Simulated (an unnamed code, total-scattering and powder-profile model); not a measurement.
# Cell from a noisy scan: As3P

Simulated profile: kinematic lines, pseudo-Voigt shape with a Gaussian part from the instrument and a Lorentzian part 0.9λ/(D cos θ) + 4ε tan θ from the sample; no absorption or asymmetry.

Set-up: neutrons of λ = 1.494 Å; 5° to 35° in steps of 0.05°; instrument width H² = U tan²θ + V tan θ + W with U = 0.0946, V = -0.119, W = 0.218 deg²; strongest peak 100000 counts, Poisson noise, background 5 % of it at low angle. The phase is pure As3P. The structure is made up (other elements in a known structure type) and was relaxed with DFT (r2SCAN) in that symmetry; it need not be stable. Peaks picked from the smoothed scan:

| 2θ (°) | height | FWHM (°) |
| --- | --- | --- |
| 13.094 | 5.6 | 0.456 |
| 14.793 | 9.7 | 0.459 |
| 17.552 | 28.6 | 0.451 |
| 19.730 | 100.0 | 0.582 |
| 23.223 | 17.2 | 0.452 |
| 24.573 | 7.9 | 0.443 |
| 26.363 | 8.3 | 0.437 |
| 28.250 | 8.1 | 0.445 |
| 30.191 | 49.9 | 0.864 |
| 32.240 | 25.8 | 0.528 |
| 34.347 | 12.7 | 0.431 |

Picked widths are read at half the prominence, so those of peaks with close neighbours or at the end of the range are artefacts.

**Task.** Index the well-separated peaks and refine the cell.

On monoclinic axes (1/d² = h²a*² + k²b*² + l²c*² + 2hl a*c* cos β*) the peaks free of neighbours at other d are 13.094° = 110, 14.793° = 001, 17.552° = 200, 23.223° = 201, 24.573° = 021, 26.363° = 220, 28.250° = 310. Least squares on the picked positions gives a = 9.7934 Å, b = 8.8159 Å, c = 5.8038 Å, β = 90.97°, r.m.s. 0.0007° in 2θ. The other picked peaks are weak, overlap or lie at the end of the range, and are left out of the fit.

The simulation used a = 9.7918 Å, b = 8.8131 Å, c = 5.8029 Å, β = 90.92° in C2/m, with an ideal sample; 21 lines above 0.2 % of the strongest lie in the range and 11 maxima were picked. The fitted edges miss the true ones by up to 0.0028 Å.

All indices obey h+k=2n, so the lattice is C-centred (C). The space group sets no further condition on zones or rows. Absences alone leave C2, Cm and C2/m; intensities must choose among them.

Measured cost: 96 s on 4 threads of Arm Neoverse V2, shared host (unnamed code, cell relaxation, r2SCAN, As3P, 8 atoms, k-mesh 4×4×5, cutoff 500 eV).

[A formula made up here can match a known compound.]
